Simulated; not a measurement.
# Ta(100)/ZrC(100) interface (56 atoms): cost and accuracy of settings

Aim: see how far forces, energy and pressure of Ta(100)/ZrC(100) interface (56 atoms) move when the settings change, and what each change costs. A setting counts as converged where the r.m.s. difference of forces stays under 1 % of the r.m.s. force.

Main program and level: unnamed code; Kohn-Sham DFT, PBE, PAW (set soft_2), plane waves.

Report form: the programs' logs are mostly left out.

## 1. The structure

The cell holds 56 atoms: 24 Ta, 16 Zr and 16 C. Its edges and angles: a = 13.619 Å, b = 6.606 Å, c = 11.983 Å, α = 90.0°, β = 90.0°, γ = 104.0°. It derives from Ta and ZrC. Bcc Ta(100), 3 repeat layers, 8 surface cells, strained -0.00 and +0.00 %; rock-salt ZrC(100), 2 layers, 8 cells, -0.57 and -0.57 %; outer planes 3.13 Å apart and 3.19 Å at the second interface of the periodic stack; not relaxed, displaced by a Gaussian of 0.02 Å. Regions: Ta, 24 atoms (24 Ta); ZrC, 32 atoms (16 Zr and 16 C).

Limits known from the start: The host structure and its lattice constant were typed by rule, without a check against the phase diagram. Spin–orbit coupling is left out, which matters for the levels of the heavy elements.

## 2. Plane-wave single point

This run is the reference for what follows, at a cutoff of 420 eV.

File input.yaml:

```yaml
crystal:
  lattice:
    - [13.6186, 0.0, 0.0]
    - [-1.60219, 6.40876, 0.0]
    - [0.0, 0.0, 11.98281]
  atoms:
    - { symbol: Ta, position: [0.74901, 0.37477, 0.99677] }
    - { symbol: Ta, position: [0.62486, 0.56612, 0.1359] }
    - { symbol: Ta, position: [0.50093, 0.25041, 0.27668] }
    - { symbol: Ta, position: [0.74998, 0.86997, 0.00216] }
    - { symbol: Ta, position: [0.62415, 0.05885, 0.13613] }
    - { symbol: Ta, position: [0.4996, 0.74949, 0.27542] }
    - { symbol: Ta, position: [0.5014, 0.24561, 0.00285] }
    - { symbol: Ta, position: [0.3743, 0.43759, 0.13782] }
[... 44 atom lines left out ...]
    - { symbol: Zr, position: [0.27696, 0.3512, 0.53818] }
    - { symbol: C, position: [0.15131, 0.53545, 0.54106] }
    - { symbol: Zr, position: [0.15313, 0.53859, 0.73409] }
    - { symbol: C, position: [0.27836, 0.35392, 0.73422] }
kpoints:
  mp_grid: { grid: [2, 3, 2] }
hamiltonian:
  xc: pbe
scf:
  occupations: { method: methfessel_paxton, width: 0.15 }
output:
  forces: true
  stress: true
  populations: true
  dos:
    method: { smearing: { sigma: 0.08 } }
    de: 0.1
    projected:
      site_lists:
        C: [C]
        Ta: [0, 1, 2, 3, 4, 5, 6, 7, 8, 9, 10, 11, 12, 13, 14, 15, 16, 17, 18, 19, 20, 21, 22, 23]
        Zr: [Zr]
        ZrC: [24, 25, 26, 27, 28, 29, 30, 31, 32, 33, 34, 35, 36, 37, 38, 39, 40, 41, 42, 43, 44, 45, 46, 47, 48, 49, 50, 51, 52, 53, 54, 55]
  eigenvalues: true
  write_density: true
  write_potential: true
  volumetric_format: npy
  elf: true
```

Launch:

```console
dft run input.yaml --threads 4 --pin off --max-ram 8192MiB --backend cpu --events-out ev --progress --plain --runs-dir out
```

The job ended after 4.3 min (4 threads of Arm Neoverse V1, shared host; peak memory 6.3 GiB).

Read from the output:

```
free energy                             : -309320.0353 eV
free energy per atom                    : -5523.5721 eV/atom
SCF cycles                              : 8
pressure                                : -10 GPa
r.m.s. force component                  : 0.3098 eV/Å
longest force                           : 1.164 eV/Å
Fermi energy                            : 13.32 eV
levels partly filled by over 2 per cent : 40
spilling of the projection              : 0.005777
```

The r.m.s. force component of 0.31 eV/Å and the pressure of -10 GPa set the scale for the differences below.

## 3. Cutoff 250 eV

The basis is cut, and this run measures the price in accuracy. It goes from 420 to 250 eV.

Edit input.yaml of step 2 so:

```diff
@@ -18,3 +18,3 @@
   dos:
-    method: { smearing: { sigma: 0.08 } }
+    method: { smearing: { sigma: 0.1 } }
     de: 0.1
@@ -27,5 +27,3 @@
   eigenvalues: true
-  write_density: true
-  write_potential: true
-  volumetric_format: npy
-  elf: true
+basis:
+  ecutwfc: "250 eV"
```

The job ended after 2 min (4 threads; peak memory 3.6 GiB).

The program notes that the cutoff lies under the one recommended for these potentials.

Forces differ from the reference by 55 meV/Å r.m.s., 18 % of their size, far over a tolerance of 1 %; the energy by +240 meV/atom and the pressure by +0.96 GPa. The setting is coarser than the default on purpose.

## 4. RPW86 exchange with PBE correlation+rVV10

The model changes to rPW86 exchange with PBE correlation+rVV10: the semilocal functional is swapped along with the treatment of dispersion, so the differences belong to both.

This step: Kohn-Sham DFT, rPW86 exchange with PBE correlation+rVV10, PAW (set soft_2), plane waves.

Edit input.yaml of step 3 so:

```diff
@@ -10,3 +10,4 @@
 hamiltonian:
-  xc: pbe
+  xc: { exchange: rpw86, correlation: pbe }
+  dispersion: rvv10
 scf:
@@ -16,5 +17,5 @@
   stress: true
-  populations: true
+  populations: intrinsic
   dos:
-    method: { smearing: { sigma: 0.1 } }
+    method: { smearing: { sigma: 0.08 } }
     de: 0.1
@@ -27,3 +28 @@
   eigenvalues: true
-basis:
-  ecutwfc: "250 eV"
```

Run time: 4.2 min. Hardware: 4 threads; peak memory 6.5 GiB; 17 min of CPU time.

Keys that differ from the reference: hamiltonian.dispersion = "rvv10", hamiltonian.xc removed, hamiltonian.xc.correlation = "pbe" and hamiltonian.xc.exchange = "rpw86".

Forces differ from the reference by 116 meV/Å r.m.s., 37 % of their size; the pressure by +2.5 GPa.

## 5. Accuracy high

The program's preset is set to high. The cutoff stays at 420 eV, so this doesn't test the plane-wave basis.

This step: Kohn-Sham DFT, PBE, PAW (set soft_2), plane waves.

Edit input.yaml of step 4 so:

```diff
@@ -10,4 +10,3 @@
 hamiltonian:
-  xc: { exchange: rpw86, correlation: pbe }
-  dispersion: rvv10
+  xc: pbe
 scf:
@@ -17,5 +16,5 @@
   stress: true
-  populations: intrinsic
+  populations: true
   dos:
-    method: { smearing: { sigma: 0.08 } }
+    method: { smearing: { sigma: 0.1 } }
     de: 0.1
@@ -28 +27,2 @@
   eigenvalues: true
+accuracy: high
```

Run time: 4.6 min. Hardware: 4 threads; peak memory 6.5 GiB; 18 min of CPU time.

Forces differ from the reference by 0.013 meV/Å r.m.s., 0.0042 % of their size, well within a tolerance of 1 %.

## 6. Γ point alone

Dropping to Γ tests how far the cell itself samples the zone.

Edit input.yaml of step 5 so:

```diff
@@ -8,3 +8,3 @@
 kpoints:
-  mp_grid: { grid: [2, 3, 2] }
+  mp_grid: { grid: [1, 1, 1] }
 hamiltonian:
@@ -18,3 +18,3 @@
   dos:
-    method: { smearing: { sigma: 0.1 } }
+    method: { smearing: { sigma: 0.08 } }
     de: 0.1
@@ -27,2 +27 @@
   eigenvalues: true
-accuracy: high
```

It took 17 s on 4 threads; peak memory 1.4 GiB.

Forces differ from the reference by 297 meV/Å r.m.s., 96 % of their size, far over a tolerance of 1 %; the energy by +27 meV/atom and the pressure by -1.4 GPa. The setting is coarser than the default on purpose.

## 7. All settings compared

Each row is set against the plane-wave reference (Kohn-Sham DFT, PBE, PAW (set soft_2), plane waves; r.m.s. force component 0.310 eV/Å). Energies are set beside the reference only for runs with its functional, potentials and electron count. The program adds a Pulay correction for the finite basis to its stress, so pressure follows the cutoff otherwise than in a code without one. Times are for 4 threads of Arm Neoverse V1, shared host. The reference's time includes ELF and grids, which some other runs skip.

| run | Δ force, r.m.s. (meV/Å) | share of r.m.s. force (%) | Δ energy (meV/atom) | Δ pressure (GPa) | cycles | time | host memory (GiB) |
| --- | --- | --- | --- | --- | --- | --- | --- |
| reference | - | - | - | - | 8 | 4.3 min | 6.3 |
| cutoff 250 eV | 55.4 | 17.9 | 240 | 0.960 | 8 | 2 min | 3.6 |
| rPW86 exchange with PBE correlation+rVV10 | 116 | 37.5 | - | 2.53 | 9 | 4.2 min | 6.5 |
| accuracy high | 0.013 | 0.0042 | 0 | 0 | 11 | 4.6 min | 6.5 |
| Γ point alone | 297 | 96.0 | 26.6 | -1.41 | 9 | 17 s | 1.4 |

## 8. What the reference run shows

With the settings judged, the reference run is read for its physics.

Length of the force by element:

| element | coordination | atoms | mean length of the force (eV/Å) | spread | least | most |
| --- | --- | --- | --- | --- | --- | --- |
| C | all | 16 | 0.326 | 0.122 | 0.0493 | 0.559 |
| Ta | all | 24 | 0.536 | 0.185 | 0.124 | 0.812 |
| Zr | all | 16 | 0.590 | 0.234 | 0.258 | 1.16 |

Löwdin charges by element (they lack the spilled electrons, 0.059 e an atom on average):

| element | coordination | atoms | mean charge (e) | spread | least | most |
| --- | --- | --- | --- | --- | --- | --- |
| C | all | 16 | -0.767 | 0.0023 | -0.771 | -0.762 |
| Ta | all | 24 | 0.173 | 0.0798 | 0.058 | 0.245 |
| Zr | all | 16 | 0.713 | 0.0038 | 0.707 | 0.722 |

By region:

| region | atoms | mean length of the force (eV/Å) |
| --- | --- | --- |
| Ta | 24 | 0.536 |
| ZrC | 32 | 0.458 |

Density of states as counts of states in windows of 1 eV (from the Fermi level), total and the larger projections:

| from (eV) | to (eV) | total | ZrC | Ta d | Zr d | C p | Ta s | C s |
| --- | --- | --- | --- | --- | --- | --- | --- | --- |
| -18 | -11 | 0.0 | 0.0 | 0.0 | 0.0 | 0.0 | 0.0 | 0.0 |
| -11 | -10 | 2.4 | 2.4 | 0.0 | 0.1 | 0.0 | 0.0 | 1.1 |
| -10 | -9 | 19.1 | 18.9 | 0.1 | 4.3 | 0.2 | 0.1 | 11.5 |
| -9 | -8 | 10.5 | 10.3 | 0.1 | 1.8 | 0.1 | 0.0 | 7.7 |
| -8 | -7 | 0.3 | 0.0 | 0.0 | 0.0 | 0.0 | 0.3 | 0.0 |
| -7 | -6 | 2.7 | 0.1 | 0.1 | 0.0 | 0.0 | 2.4 | 0.0 |
| -6 | -5 | 3.4 | 0.1 | 0.4 | 0.1 | 0.0 | 2.8 | 0.0 |
| -5 | -4 | 13.7 | 5.4 | 2.8 | 1.9 | 2.5 | 5.3 | 0.1 |
| -4 | -3 | 38.8 | 16.8 | 15.7 | 6.1 | 8.5 | 5.9 | 0.3 |
| -3 | -2 | 61.3 | 37.7 | 20.8 | 14.7 | 21.1 | 1.9 | 0.4 |
| -2 | -1 | 58.8 | 24.8 | 31.4 | 10.0 | 13.7 | 1.2 | 0.4 |
| -1 | 0 | 37.8 | 12.5 | 22.5 | 6.1 | 5.5 | 1.5 | 0.3 |
| 0 | 1 | 47.2 | 11.8 | 30.9 | 8.0 | 2.6 | 2.1 | 0.2 |

The curve was stored every 0.10 eV, coarse against its broadening of 0.08 eV, so these counts are rough.

Between -26 and -18 eV lie 1 more states.

The stored curve holds about 250 of the 568 electrons; the rest, give or take the few that broadening carries across the Fermi level, lie in deeper levels below its range.

The levels nearest the highest filled one (over half full), pooled over k-points and spins:

| level less the highest filled one (eV) | occupation |
| --- | --- |
| -0.016 | 1.18 |
| -0.01 | 1.11 |
| -0.0087 | 1.10 |
| -0.006 | 1.07 |
| -0.0058 | 1.07 |
| 0 | 1 |
| 0.0039 | 0.956 |
| 0.0046 | 0.948 |
| 0.0063 | 0.929 |
| 0.0149 | 0.833 |
| 0.024 | 0.734 |
| 0.0301 | 0.668 |

Planar average of the electrostatic potential energy along the normal, with the Fermi level as zero, after a running mean with a triangular window 4 Å wide at its base:

| height (Å) | potential energy (eV) |
| --- | --- |
| 0.0 | -8.29 |
| 0.3 | -9.21 |
| 0.7 | -9.95 |
| 1.0 | -10.21 |
| 1.3 | -10.39 |
| 1.6 | -10.46 |
| 2.1 | -10.29 |
| 2.4 | -10.07 |
| 2.7 | -9.76 |
| 3.1 | -8.88 |
| 3.4 | -7.84 |
| 3.7 | -6.52 |
| 4.0 | -5.20 |
| 4.4 | -3.93 |
| 4.7 | -3.80 |
| 5.0 | -4.20 |
| 5.5 | -5.61 |
| 5.8 | -6.88 |
| 6.1 | -8.12 |
| 6.4 | -9.01 |
| 6.8 | -9.43 |
| 7.1 | -9.39 |
| 7.4 | -9.33 |
| 7.8 | -9.33 |
| 8.1 | -9.38 |
| 8.4 | -9.41 |
| 8.7 | -9.20 |
| 9.2 | -8.00 |
| 9.5 | -6.70 |
| 9.8 | -5.38 |
| 10.2 | -3.91 |
| 10.5 | -3.49 |
| 10.8 | -3.63 |
| 11.1 | -4.37 |
| 11.5 | -6.30 |
| 11.8 | -7.68 |

Valence density in the ca plane at fractional y = 0.632, with atoms of Ta and Zr and C within 0.2 Å of it. It is the smooth field of the valence electrons, not physical close to the nuclei.

Values in e/Å³, 13 rows by 16 columns, each cell a mean:
```
0.4 0.4 0.6 0.4 0.4 0.2 0.1 0.2 0.7 0.4 0.2 0.4 0.3 0.1 0.1 0.3
0.2 1.9 3.6 0.9 0.2 0.1 0.1 0.1 0.4 0.2 0.2 0.3 0.2 0.1 0.1 0.1
0.2 0.6 0.9 0.4 0.2 0.1 0.1 0.9 3.4 2.0 0.4 1.2 0.9 0.2 0.1 0.1
0.2 0.3 0.4 0.3 0.2 0.1 0.1 0.4 1.6 0.8 0.3 0.7 0.6 0.1 0.1 0.1
0.2 1.7 3.2 0.8 0.2 0.1 0.1 0.1 0.4 0.3 0.2 0.4 0.3 0.1 0.1 0.1
0.3 0.7 1.2 0.4 0.3 0.1 0.1 0.2 0.5 0.3 0.2 0.4 0.3 0.1 0.1 0.2
1.3 0.3 0.3 0.5 1.5 0.5 0.1 0.2 0.4 0.3 0.2 0.4 0.3 0.1 0.1 1.0
0.4 0.3 0.3 0.3 0.4 0.2 0.1 0.4 1.3 0.8 0.6 3.0 2.6 0.3 0.1 0.3
0.5 0.3 0.2 0.3 0.6 0.2 0.1 0.2 0.7 0.4 0.3 1.4 1.1 0.1 0.1 0.4
3.6 0.7 0.3 1.7 4.0 1.8 0.1 0.1 0.2 0.2 0.1 0.2 0.2 0.1 0.3 3.1
1.3 0.4 0.3 0.6 1.6 0.5 0.1 0.2 0.7 0.6 0.3 1.7 1.2 0.2 0.2 1.0
0.2 0.3 0.3 0.3 0.2 0.1 0.1 0.2 0.6 0.4 0.2 0.9 0.7 0.1 0.1 0.2
0.8 0.3 0.3 0.4 1.0 0.4 0.1 0.4 2.0 1.0 0.3 0.7 0.6 0.1 0.1 0.6
```
Columns run along c (12.0 Å), rows up along a (13.6 Å). Atoms in or near the plane, at fractional coordinates: Ta at (0.27, 0.25), Ta at (0.00, 0.25), Zr at (0.53, 0.78), C at (0.73, 0.78), Zr at (0.73, 0.40).

ELF in the ca plane at fractional y = 0.632, with atoms of Ta and Zr and C within 0.2 Å of it. It is the smooth field of the valence electrons, not physical close to the nuclei.

Ten even steps from '0' (0.06) to '9' (0.80), each cell a mean:
```
3234444323212310146411478876421012
3333443333222211112111222221111122
4237777324542111112111222221111245
4237887224554200145411478986311245
6532332355555313887972697798520135
6764334665445413986872686588621124
5653123565433310256511478987421124
5424553245432112344432112211012345
4238787324532113678752002210002355
4336775234432111233321112321001344
2333333322212210023201356765311112
5324554245521221012101356665321025
6423553246631123566642113421122136
2233333322210036997884279895113212
4553113565321137974794497598214433
3454334543211125899983147862013322
6534553256631133444432111111221146
3752442673682132211111222222321385
6742542575771123566653113321122377
4334554334310125899984159973023223
4553113564321125899984148872013333
3442112454222212344432123421112222
2233333323211210267621478886421012
5324554245532321599941599998520025
```
Columns run along c (12.0 Å), rows up along a (13.6 Å). Atoms in or near the plane, at fractional coordinates: Ta at (0.27, 0.25), Ta at (0.00, 0.25), Zr at (0.53, 0.78), C at (0.73, 0.78), Zr at (0.73, 0.40).

Mean Löwdin charges: C -0.77, Ta +0.17, Zr +0.71 e (they miss 0.58 % of the electrons, so they add up to more than the cell's charge). Within 0.4 eV of the Fermi level the largest share is Ta d (68 % of the projected weight).

## 9. Local order

Bonds and neighbours are counted at the geometry of the runs.

Density 9.52 g/cm³, 18.68 Å³ an atom.

g(r), total and by pair (bins of 0.2 Å):

| r (Å) | total | Ta-Ta | Ta-C | Ta-Zr | C-C | C-Zr | Zr-Zr |
| --- | --- | --- | --- | --- | --- | --- | --- |
| 2.20 | 0.26 | 0.00 | 0.00 | 0.00 | 0.00 | 1.57 | 0.00 |
| 2.40 | 3.62 | 0.00 | 0.00 | 0.00 | 0.00 | 22.16 | 0.00 |
| 2.60 | 0.00 | 0.00 | 0.00 | 0.00 | 0.00 | 0.00 | 0.00 |
| 2.80 | 2.01 | 10.95 | 0.00 | 0.00 | 0.00 | 0.00 | 0.00 |
| 3.00 | 0.06 | 0.34 | 0.00 | 0.00 | 0.00 | 0.00 | 0.00 |
| 3.20 | 1.71 | 3.37 | 0.00 | 0.00 | 6.35 | 0.00 | 7.00 |
| 3.40 | 3.38 | 4.05 | 1.20 | 1.38 | 12.60 | 0.00 | 11.95 |
| 3.60 | 0.28 | 0.00 | 0.58 | 0.57 | 0.00 | 0.00 | 0.00 |
| 3.80 | 0.41 | 0.00 | 0.93 | 0.77 | 0.00 | 0.00 | 0.00 |
| 4.00 | 0.98 | 0.00 | 0.00 | 0.00 | 0.00 | 6.00 | 0.00 |
| 4.20 | 0.05 | 0.00 | 0.00 | 0.00 | 0.00 | 0.29 | 0.00 |
| 4.40 | 0.04 | 0.00 | 0.00 | 0.16 | 0.00 | 0.00 | 0.00 |
| 4.60 | 1.98 | 4.65 | 0.93 | 0.87 | 4.18 | 0.00 | 4.19 |
| 4.80 | 0.55 | 0.65 | 0.89 | 0.47 | 0.58 | 0.00 | 0.58 |
| 5.00 | 0.64 | 0.00 | 1.16 | 1.44 | 0.00 | 0.00 | 0.00 |
| 5.20 | 2.50 | 0.00 | 1.29 | 1.33 | 0.00 | 11.41 | 0.00 |
| 5.40 | 0.92 | 4.97 | 0.00 | 0.00 | 0.00 | 0.00 | 0.00 |
| 5.60 | 0.78 | 1.41 | 0.79 | 0.82 | 0.70 | 0.00 | 0.91 |
| 5.80 | 1.70 | 1.19 | 1.19 | 1.19 | 5.65 | 0.00 | 5.45 |
| 6.00 | 0.40 | 0.00 | 0.78 | 0.84 | 0.00 | 0.00 | 0.00 |
| 6.20 | 0.39 | 0.00 | 0.79 | 0.79 | 0.00 | 0.00 | 0.00 |
| 6.40 | 0.59 | 0.00 | 1.28 | 1.14 | 0.00 | 0.00 | 0.00 |
| 6.60 | 1.35 | 1.59 | 1.29 | 1.43 | 2.38 | 0.00 | 2.38 |
| 6.80 | 0.72 | 0.00 | 1.60 | 1.34 | 0.00 | 0.00 | 0.00 |
| 7.00 | 0.92 | 0.00 | 0.40 | 0.53 | 0.00 | 4.23 | 0.00 |
| 7.20 | 1.18 | 1.79 | 1.75 | 1.73 | 0.00 | 0.00 | 0.00 |
| 7.40 | 2.24 | 3.39 | 1.41 | 1.39 | 5.72 | 0.00 | 5.72 |
| 7.60 | 0.64 | 0.00 | 1.25 | 1.33 | 0.00 | 0.08 | 0.00 |

A closer look about Zr37, which bears the longest force: 15 atoms, nearest first, numbered in the order of the input, with positions taken from that point.

| atom | x | y | z | distance (Å) | Löwdin charge (e) | Fx | Fy | Fz (eV/Å) |
| --- | --- | --- | --- | --- | --- | --- | --- | --- |
| Zr37 | 0.00 | 0.00 | 0.00 | 0.00 | 0.72 | 0.95 | 0.65 | 0.14 |
| C54 | -1.18 | -2.00 | 0.05 | 2.32 | -0.76 | 0.09 | 0.40 | -0.09 |
| C38 | -1.96 | 1.27 | 0.03 | 2.33 | -0.77 | -0.07 | -0.40 | -0.08 |
| C50 | 2.04 | -1.16 | 0.00 | 2.35 | -0.77 | -0.05 | -0.01 | 0.01 |
| C40 | 0.04 | 0.03 | 2.36 | 2.37 | -0.77 | -0.20 | -0.13 | -0.12 |
| C34 | 1.25 | 2.05 | 0.00 | 2.40 | -0.77 | -0.16 | -0.05 | 0.05 |
| Zr41 | -3.15 | -0.78 | 0.00 | 3.24 | 0.71 | -0.05 | 0.13 | 0.22 |
| Zr53 | 0.83 | -3.18 | 0.02 | 3.28 | 0.71 | 0.60 | 0.22 | -0.04 |
| Zr55 | -1.16 | -1.98 | 2.37 | 3.30 | 0.71 | -0.63 | -0.13 | 0.01 |
| Zr39 | -1.95 | 1.24 | 2.37 | 3.31 | 0.72 | -0.68 | -0.37 | -0.13 |
| Zr53 | -0.78 | 3.23 | 0.02 | 3.32 | 0.71 | 0.60 | 0.22 | -0.04 |
| Zr51 | 2.02 | -1.18 | 2.37 | 3.33 | 0.71 | 0.23 | 0.10 | -0.32 |
| Zr33 | 3.25 | 0.84 | -0.01 | 3.36 | 0.71 | -0.21 | 0.10 | 0.11 |
| Zr35 | 1.22 | 2.03 | 2.38 | 3.36 | 0.72 | 0.26 | -0.16 | -0.34 |
| Ta12 | 0.00 | -1.38 | -3.15 | 3.44 | 0.22 | -0.22 | -0.35 | -0.44 |

## 10. Outcome

```json
{"free energy per atom": "-5523.5721 eV/atom", "density": "9.518 g/cm³", "pressure": "-10 GPa", "r.m.s. force component": "0.3098 eV/Å", "wall time of the 5 DFT runs": "15 min"}
```

**Reading.** Tightening the reference moves its forces by 0.0042 % with the preset high at the same cutoff, within the tolerance. No finished run tests a higher cutoff or a denser k-mesh on its own, so convergence there is open, and in a cell without a clear gap sampling can be the largest error. Of the other numerical variants, cutoff 250 eV (18 %) and Γ point alone (96 %) lie over 1 %. The change to rPW86 exchange with PBE correlation+rVV10 moves the forces by 116 meV/Å r.m.s. (37 %).

40 levels are partly filled, by over 2 % (on the run's k-points): no clear gap opens at this level. Levels of broken or missing bonds inside a gap of the host would look the same.

Caveats: The geometry was built by rule, was displaced at random and isn't relaxed at this level: its force components are 0.31 eV/Å r.m.s. The stress is far from hydrostatic: its diagonal is -8.8, -8.1, -13.1 GPa, compression counted positive. The pressure of -10 GPa says that the cell would shrink at this level of theory.

[Logs are printed without paths, hosts, clocks, repeated set-up lines and the standing remarks that a program may print on its own settings, such as how far it seeks lower states.]

[Hosts, paths, dates, database ids (printed as entryN), source tags and the programs' standing remarks are cut or masked in the printed files.]
